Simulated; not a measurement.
# Simulated STM of V monolayer on Au(100), started ferromagnetic, part 2 of 2

What would an STM show on V monolayer on Au(100), started ferromagnetic at several biases?

Plane-wave DFT, PBE, built-in PAW (the session's first sound run).

So far, work function, upper face (eV): step 2 (relaxation) 4.15.

In doubt: warnings of the run leave room for a lower electronic state (steps 3, 4, 6), so energies may not be the lowest and differences between runs may mislead.

### 3. Band densities for the images (continued)

Band density in the ca plane at fractional y = 0.000, with atoms of Au and V within 0.2 Å of it.

Values in Å⁻³, 6 rows by 16 columns, each cell a mean:
```
0.01 0.00 0.00 0.00 0.01 0.01 0.00 0.00 0.08 0.09 0.01 0.00 0.00 0.00 0.00 0.00
0.00 0.00 0.00 0.00 0.00 0.00 0.00 0.00 0.01 0.01 0.00 0.00 0.00 0.00 0.00 0.00
0.00 0.00 0.01 0.01 0.00 0.00 0.01 0.02 0.00 0.00 0.00 0.00 0.00 0.00 0.00 0.00
0.00 0.00 0.01 0.00 0.00 0.00 0.01 0.01 0.00 0.01 0.00 0.00 0.00 0.00 0.00 0.00
0.00 0.00 0.00 0.00 0.00 0.00 0.00 0.00 0.01 0.02 0.01 0.00 0.00 0.00 0.00 0.00
0.01 0.00 0.00 0.00 0.01 0.01 0.00 0.00 0.13 0.15 0.01 0.00 0.00 0.00 0.00 0.00
```
Columns run along c (16.0 Å, from fractional 0.31 to 0.95 of the cell), rows up along a (4.1 Å). Atoms in or near the plane, at fractional coordinates: Au at (0.34, 0.00), Au at (0.42, 0.50), Au at (0.50, 0.00), Au at (0.59, 0.50), V at (0.66, 0.00).

Band density in the ca plane at fractional y = 0.000, with atoms of Au and V within 0.2 Å of it.

Values in units of 1e-1 Å⁻³, 6 rows by 16 columns, each cell a mean:
```
0.3 0.1 0.0 0.0 0.3 0.3 0.1 0.2 2.7 3.0 0.3 0.0 0.0 0.0 0.0 0.0
0.1 0.1 0.1 0.1 0.1 0.1 0.1 0.2 0.3 0.3 0.1 0.0 0.0 0.0 0.0 0.0
0.1 0.1 0.4 0.3 0.1 0.1 0.4 0.8 0.1 0.1 0.1 0.0 0.0 0.0 0.0 0.0
0.1 0.1 0.3 0.2 0.1 0.1 0.3 0.5 0.1 0.2 0.1 0.0 0.0 0.0 0.0 0.0
0.1 0.1 0.1 0.1 0.1 0.1 0.1 0.1 0.5 0.6 0.1 0.0 0.0 0.0 0.0 0.0
0.3 0.2 0.0 0.0 0.3 0.4 0.1 0.2 4.4 4.9 0.4 0.0 0.0 0.0 0.0 0.0
```
Columns run along c (16.0 Å, from fractional 0.31 to 0.95 of the cell), rows up along a (4.1 Å). Atoms in or near the plane, at fractional coordinates: Au at (0.34, 0.00), Au at (0.42, 0.50), Au at (0.50, 0.00), Au at (0.59, 0.50), V at (0.66, 0.00).

By hand: a state at energy E under a flat barrier decays with κ = 0.512 √(barrier in eV) Å⁻¹. For the window at +0.2 V the mean barrier is 4.15 − (+0.10) = 4.05 eV, so κ = 1.03 Å⁻¹ for states at the zone centre; the fit gives 1.13 Å⁻¹. It is larger, as for states with momentum along the surface, which decay faster.

Over the biases and setpoints the corrugation runs from 0.0041 to 0.23 Å.

### 4. Another functional: hamiltonian.xc = "rpbe"

This step: plane-wave DFT, RPBE, built-in PAW; Tersoff-Hamann images, but for the change named below.

The geometry is kept and the functional is RPBE; other changes against the main runs: but for the change named below files.

The input, input.yaml:

```yaml
crystal:
  lattice:
    - [4.08, 0.0, 0.0]
    - [0.0, 4.08, 0.0]
    - [0.0, 0.0, 25.16]
  atoms:
    - { symbol: Au, position: [0.0, 0.0, 0.3378378378] }
    - { symbol: Au, position: [0.5, 0.5, 0.3378378378] }
    - { symbol: Au, position: [0.0, 0.5, 0.4189189189] }
    - { symbol: Au, position: [0.5, 0.0, 0.4189189189] }
    - { symbol: Au, position: [0.0, 0.0, 0.5043115637] }
    - { symbol: Au, position: [0.5, 0.5, 0.5043115637] }
    - { symbol: Au, position: [0.0, 0.5, 0.5916992247] }
    - { symbol: Au, position: [0.5, 0.0, 0.5916992247] }
    - { symbol: V, position: [0.0, 0.0, 0.66427521], spin: 3.0 }
    - { symbol: V, position: [0.5, 0.5, 0.66427521], spin: 3.0 }
magnetization:
  spin_polarized: true
kpoints:
  mp_grid: { grid: [14, 14, 1] }
hamiltonian:
  xc: rpbe
scf:
  occupations: { method: fermi_dirac, width: 0.05 }
  convergence: { dr2_threshold: 1.0e-09 }
  n_extra_bands: 22
efield:
  axis: 3
  dipole_correction: true
  ramp_position: 0.97
  ramp_width: 0.06
output:
  band_densities: [{ e_range: [-0.7, 0] }, { e_range: [0, 0.7] }]
  write_potential: true
  write_density: true
  volumetric_format: npy
```

Started as:

```sh
$ dft run input.yaml --threads 4 --pin off --max-ram 12288MiB --backend cpu --events-out ev --progress --plain --runs-dir out
```

Elapsed: 1.8 min, on 4 threads of Intel Xeon 6975P-C (Granite Rapids), shared host; peak memory 3.6 GiB.

Numbers from this step:

```
energy at zero smearing        : -111137.7633 eV
total moment                   : 6.052 μB
work function, upper face      : 3.964 eV
work function, lower face      : 4.881 eV
dipole along the normal        : 0.08442 e·Å
decay constant at -0.7 V       : 1.156 Å⁻¹
decay constant at +0.7 V       : 0.9946 Å⁻¹
step between the vacuum levels : -0.9176 eV
```

Tip height over the top atom over a1 and a2. Constant current at the density 3.562e-04 e/Å^3, sample bias -0.7 V.

Values in Å, 12 rows by 16 columns, each cell a mean:
```
3.12 3.11 3.08 3.03 2.98 2.93 2.88 2.85 2.84 2.86 2.90 2.95 3.01 3.06 3.09 3.11
3.08 3.07 3.05 3.02 2.98 2.95 2.92 2.90 2.90 2.91 2.93 2.96 3.00 3.03 3.06 3.08
3.02 3.01 3.00 2.99 2.98 2.98 2.98 2.98 2.98 2.98 2.98 2.98 2.99 3.00 3.01 3.02
2.94 2.95 2.96 2.97 2.99 3.01 3.03 3.04 3.05 3.04 3.02 3.00 2.98 2.96 2.95 2.95
2.87 2.89 2.92 2.96 3.00 3.04 3.08 3.10 3.10 3.09 3.06 3.03 2.98 2.94 2.90 2.88
2.83 2.85 2.90 2.95 3.01 3.06 3.10 3.12 3.12 3.11 3.08 3.04 2.98 2.93 2.88 2.84
2.84 2.86 2.90 2.95 3.01 3.06 3.09 3.11 3.12 3.11 3.08 3.03 2.98 2.93 2.88 2.85
2.90 2.91 2.93 2.96 3.00 3.03 3.06 3.08 3.08 3.07 3.05 3.02 2.98 2.95 2.92 2.90
2.98 2.98 2.98 2.98 2.99 3.00 3.01 3.02 3.02 3.01 3.00 2.99 2.98 2.98 2.98 2.98
3.05 3.04 3.02 3.00 2.98 2.96 2.95 2.95 2.94 2.95 2.96 2.97 2.99 3.01 3.03 3.04
3.10 3.09 3.06 3.03 2.98 2.94 2.90 2.88 2.87 2.89 2.92 2.96 3.00 3.04 3.08 3.10
3.12 3.11 3.08 3.04 2.98 2.93 2.88 2.84 2.83 2.85 2.90 2.95 3.01 3.06 3.10 3.12
```
Columns: a1 from 0 to 0.967; rows upwards: a2 from 0 to 0.967.

Tip height over the top atom over a1 and a2. Constant current at the density 4.086e-04 e/Å^3, sample bias -0.7 V, tip polarisation 0.4 along the up spin.

Ten even steps from '0' (2.75 Å) to '9' (3.16 Å), each cell a mean:
```
999988765432100000123456788999
999887765432211111223456778899
888877665443322222334456677888
777776665544433333444556667777
666666655555555555555555666666
555555555566666666666555555555
444444555667777777776655544444
223334456677888888877665443332
111233456778899999887765433211
001123456788999999988765432110
000123456788999999988765432100
000123456788999999988765432100
111223456778899999887765432211
222334456677888888877665443322
333444556667777777776665544433
555555555666666666666655555555
666666555555555555555555566666
777776655544444444444555667777
888877665443332223334456677888
999887765433211111233456778899
999988765432110001123456788999
999988765432100000123456788999
```
Columns: a1 from 0 to 0.967; rows upwards: a2 from 0 to 0.967.

Tip height over the top atom over a1 and a2. Constant current at the density 8.859e-04 e/Å^3, sample bias +0.7 V.

Values in Å, 12 rows by 16 columns, each cell a mean:
```
2.982 2.986 2.992 2.998 3.002 3.005 3.006 3.006 3.006 3.006 3.006 3.004 3.001 2.995 2.989 2.983
2.991 2.993 2.997 3.001 3.003 3.005 3.005 3.006 3.005 3.006 3.005 3.004 3.002 2.999 2.995 2.992
2.999 3.000 3.002 3.004 3.004 3.004 3.003 3.003 3.002 3.003 3.004 3.004 3.004 3.003 3.001 3.000
3.004 3.004 3.004 3.005 3.004 3.002 2.999 2.997 2.996 2.998 3.000 3.003 3.004 3.005 3.004 3.004
3.006 3.006 3.005 3.004 3.001 2.997 2.993 2.988 2.987 2.990 2.995 2.999 3.003 3.005 3.006 3.006
3.006 3.006 3.005 3.004 3.000 2.995 2.988 2.981 2.980 2.984 2.991 2.997 3.002 3.005 3.006 3.006
3.006 3.006 3.006 3.004 3.001 2.995 2.989 2.983 2.982 2.986 2.992 2.998 3.002 3.005 3.006 3.006
3.005 3.006 3.005 3.004 3.002 2.999 2.995 2.992 2.991 2.993 2.997 3.001 3.003 3.005 3.005 3.006
3.002 3.003 3.004 3.004 3.004 3.003 3.001 3.000 2.999 3.000 3.002 3.004 3.004 3.004 3.003 3.003
2.996 2.998 3.000 3.003 3.004 3.005 3.004 3.004 3.004 3.004 3.004 3.005 3.004 3.002 2.999 2.997
2.987 2.990 2.995 2.999 3.003 3.005 3.006 3.006 3.006 3.006 3.005 3.004 3.001 2.997 2.993 2.988
2.980 2.984 2.991 2.997 3.002 3.005 3.006 3.006 3.006 3.006 3.005 3.004 3.000 2.995 2.988 2.981
```
Columns: a1 from 0 to 0.967; rows upwards: a2 from 0 to 0.967.

Tip height over the top atom over a1 and a2. Constant current at the density 6.743e-04 e/Å^3, sample bias +0.7 V, tip polarisation 0.4 along the up spin.

Ten even steps from '0' (2.973 Å) to '9' (3.012 Å), each cell a mean:
```
999999876542110001124567899999
999999876543211111234567899999
999999877654332223345677899999
999998877665544444556677889999
888888877776666666667777888888
666677777777777777777777777666
445556677888899999888877665554
333445677899999999999877654433
112234567899999999999876543221
001234567899999999999876543210
000124567899999999999876542100
001124567899999999999876542110
111234567899999999999876543211
223345677899999999999877654332
444556677889999999998877665544
666667777888888888888877776666
777777777777666666677777777777
999888877665554445556677888899
999999877654433333445677899999
999999876543221112234567899999
999999876543210001234567899999
999999876542100000124567899999
```
Columns: a1 from 0 to 0.967; rows upwards: a2 from 0 to 0.967.

Site moment by atom:

| atom | site moment (μB) |
| --- | --- |
| Au1 | 0.00 |
| Au2 | 0.00 |
| Au3 | 0.00 |
| Au4 | 0.00 |
| Au5 | 0.00 |
| Au6 | 0.00 |
| Au7 | 0.05 |
| Au8 | 0.05 |
| V9 | 2.33 |
| V10 | 2.33 |

The work function comes to 3.96 eV, -0.19 eV from the first level.

### 5. The same run with other settings

This step: plane-wave DFT, PBE, built-in PAW; Tersoff-Hamann images.

A run with a changed input: it repeats the earlier run that gave the images with kpoints.mp_grid.grid from [14, 14, 1] to [4, 4, 1]; its output block differs too.

input.yaml: that of step 4 with these lines changed.

```diff
@@ -19,5 +19,5 @@
 kpoints:
-  mp_grid: { grid: [14, 14, 1] }
+  mp_grid: { grid: [4, 4, 1] }
 hamiltonian:
-  xc: rpbe
+  xc: pbe
 scf:
```

Wall time 1.9 min (4 threads); peak memory 2 GiB.

| quantity | this run | earlier run | difference |
| --- | --- | --- | --- |
| work function, upper face (eV) | 4.471 | 4.154 | 0.32 |
| work function, lower face (eV) | 5.127 | 5.057 | 0.070 |
| dipole along the normal (e·Å) | 0.06037 | 0.08306 | -0.023 |
| total moment (μB) | 3.70e-8 | 5.666 | -5.7 |
| decay constant at -0.7 V (Å⁻¹) | 1.089 | 1.187 | -0.099 |
| corrugation at -0.7 V, setpoint from 3 Å (Å) | 0.007579 | 0.2174 | -0.21 |
| corrugation at -0.7 V, setpoint from 3 Å, polarised tip (Å) | 0.09074 | 0.3193 | -0.23 |
| decay constant at +0.7 V (Å⁻¹) | 1.098 | 1.035 | 0.064 |
| corrugation at +0.7 V, setpoint from 3 Å (Å) | 0.03073 | 0.02906 | 0.0017 |

What moves beyond 0.01 in its unit (for the dipole 0.5 % and 5e-5 e·Å, for corrugations under 0.1 Å a tenth of their size): total moment (-5.67 μB), dipole along the normal (-0.0227 e·Å), work function, upper face (+0.316 eV), corrugation at -0.7 V, setpoint from 3 Å, polarised tip (-0.229 Å) and corrugation at -0.7 V, setpoint from 3 Å (-0.21 Å), among others.

The change shows in the results, which are not taken further.

### 6. The same run with other settings

Another changed input: it repeats the earlier run that gave the images with basis.ecutwfc to 350 eV, scf.occupations.method from fermi_dirac to methfessel_paxton and scf.occupations.width from 0.05 to 0.01; its output block differs too.

input.yaml: that of step 5 with these lines changed.

```diff
@@ -19,3 +19,3 @@
 kpoints:
-  mp_grid: { grid: [4, 4, 1] }
+  mp_grid: { grid: [14, 14, 1] }
 hamiltonian:
@@ -23,3 +23,3 @@
 scf:
-  occupations: { method: fermi_dirac, width: 0.05 }
+  occupations: { method: methfessel_paxton, width: 0.01 }
   convergence: { dr2_threshold: 1.0e-09 }
@@ -36 +36,3 @@
   volumetric_format: npy
+basis:
+  ecutwfc: "350 eV"
```

The job ended after 97 s (4 threads; peak memory 2.8 GiB; 6.3 min of CPU time).

| quantity | this run | earlier run | difference |
| --- | --- | --- | --- |
| work function, upper face (eV) | 4.172 | 4.154 | 0.018 |
| work function, lower face (eV) | 5.047 | 5.057 | -0.011 |
| dipole along the normal (e·Å) | 0.08046 | 0.08306 | -0.0026 |
| total moment (μB) | 5.623 | 5.666 | -0.043 |
| decay constant at -0.7 V (Å⁻¹) | 1.190 | 1.187 | 0.0024 |
| corrugation at -0.7 V, setpoint from 3 Å (Å) | 0.2058 | 0.2174 | -0.012 |
| corrugation at -0.7 V, setpoint from 3 Å, polarised tip (Å) | 0.3071 | 0.3193 | -0.012 |
| decay constant at +0.7 V (Å⁻¹) | 1.039 | 1.035 | 0.0044 |
| corrugation at +0.7 V, setpoint from 3 Å (Å) | 0.03759 | 0.02906 | 0.0085 |

What moves beyond 0.01 in its unit (for the dipole 0.5 % and 5e-5 e·Å, for corrugations under 0.1 Å a tenth of their size): dipole along the normal (-0.0026 e·Å), corrugation at +0.7 V, setpoint from 3 Å (+0.00852 Å), total moment (-0.043 μB), work function, upper face (+0.0175 eV) and corrugation at -0.7 V, setpoint from 3 Å, polarised tip (-0.0122 Å), among others.

The change shows in the results, which are not taken further.

### 7. Outcome

```
work function                                                         : 4.15 eV
filled states, sample bias -0.2 V, setpoint the mean density at 3 Å   : corrugation 0.23 Å, highest over V
filled states, sample bias -0.2 V, setpoint the mean density at 4.5 Å : corrugation 0.088 Å, highest over V
filled states, sample bias -0.7 V, setpoint the mean density at 3 Å   : corrugation 0.22 Å, highest over V
filled states, sample bias -0.7 V, setpoint the mean density at 4.5 Å : corrugation 0.070 Å, highest over V
filled states, sample bias -1.5 V, setpoint the mean density at 3 Å   : corrugation 0.079 Å, highest over V
filled states, sample bias -1.5 V, setpoint the mean density at 4.5 Å : corrugation 0.018 Å, highest over V
empty states, sample bias +0.2 V, setpoint the mean density at 3 Å    : corrugation 0.051 Å, highest over V
empty states, sample bias +0.2 V, setpoint the mean density at 4.5 Å  : corrugation 0.011 Å, highest over V
empty states, sample bias +0.7 V, setpoint the mean density at 3 Å    : corrugation 0.029 Å, highest over Au
empty states, sample bias +0.7 V, setpoint the mean density at 4.5 Å  : corrugation 0.011 Å, highest over Au
empty states, sample bias +1.5 V, setpoint the mean density at 3 Å    : corrugation 0.028 Å, highest over V
empty states, sample bias +1.5 V, setpoint the mean density at 4.5 Å  : corrugation 0.0041 Å, too flat to name a site
```

In words: The bright spots lie over V in the filled states and over V or, by bias and height, over Au in the empty states, with corrugations from 0.0041 to 0.23 Å. Between 3 and 5 Å the density falls as exp(−2κz) with κ from 0.94 to 1.23 Å⁻¹, so the current drops by a factor of 6.6 to 12 per ångström. A spin-polarised tip changes the corrugation; over all biases run the largest change is from 0.23 to 0.41 Å. The Tersoff-Hamann model takes an s-wave tip and leaves out forces between tip and sample. The in-plane cell was held at the value typed in, not relaxed. The program found another magnetic order that lies lower in at least one run, so the order shown is not the ground state. Spin-orbit coupling is left out, which matters for the bands of elements this heavy. The program flags that a lower electronic or magnetic state may exist in some of these runs, so differences between them are in doubt.

[Logs are printed without paths, hosts, clocks, repeated set-up lines and the standing remarks that a program may print on its own settings, such as how far it seeks lower states.]

[Hosts, paths, dates, database ids (printed as entryN), source tags and the programs' standing remarks are cut or masked in the printed files.]
